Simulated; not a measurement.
Records of electronic-structure calculations.

```
! title: BaZn6Si, from a guessed structure to a relaxed one
! method: DFT, PBE, plane-wave PAW, files of the set soft_1, scalar-relativistic, no spin, cell and ions relaxed at zero pressure; PAW set soft_1 (and 1 further level or step)
! program: unnamed code
! settings of one run: cutoff 420 eV, 6×5×5 k-mesh, Fermi-Dirac occupations, smearing width 0.05 eV, PAW set soft 1
! cost: 2 runs, 1.8 min in all on 4 threads of Intel Xeon 6975P-C (Granite Rapids), shared host (the runs of this entry)
! notes: Bands cross the Fermi level, so it is a metal or semimetal at this level. Spin-orbit coupling is left out, which can matter for elements this heavy.
! space group, relaxed: Amm2
! conventional cell: a = 4.367, b = 5.193, c = 15.549 Å; α = 90.0°, β = 90.0°, γ = 90.0°
! volume per atom: 22.04 Å³ (guess 19.53)
CELL_PARAMETERS angstrom
4.36734 0.00000 0.00000
0.00000 2.59670 7.77475
0.00000 -2.59670 7.77475
ATOMIC_POSITIONS crystal
Ba 0.50000 0.20538 0.20538
Zn 0.00000 0.87708 0.87708
Zn 0.00000 0.37938 0.37938
Zn 0.00000 0.29122 0.81133
Zn 0.00000 0.81133 0.29122
Zn 0.50000 0.17095 0.67983
Zn 0.50000 0.67983 0.17095
Si 0.50000 0.56704 0.56704
```

[Logs are printed without paths, hosts, clocks, repeated set-up lines and the standing remarks that a program may print on its own settings, such as how far it seeks lower states.]

[Hosts, paths, dates, database ids (printed as entryN), source tags and the programs' standing remarks are cut or masked in the printed files.]
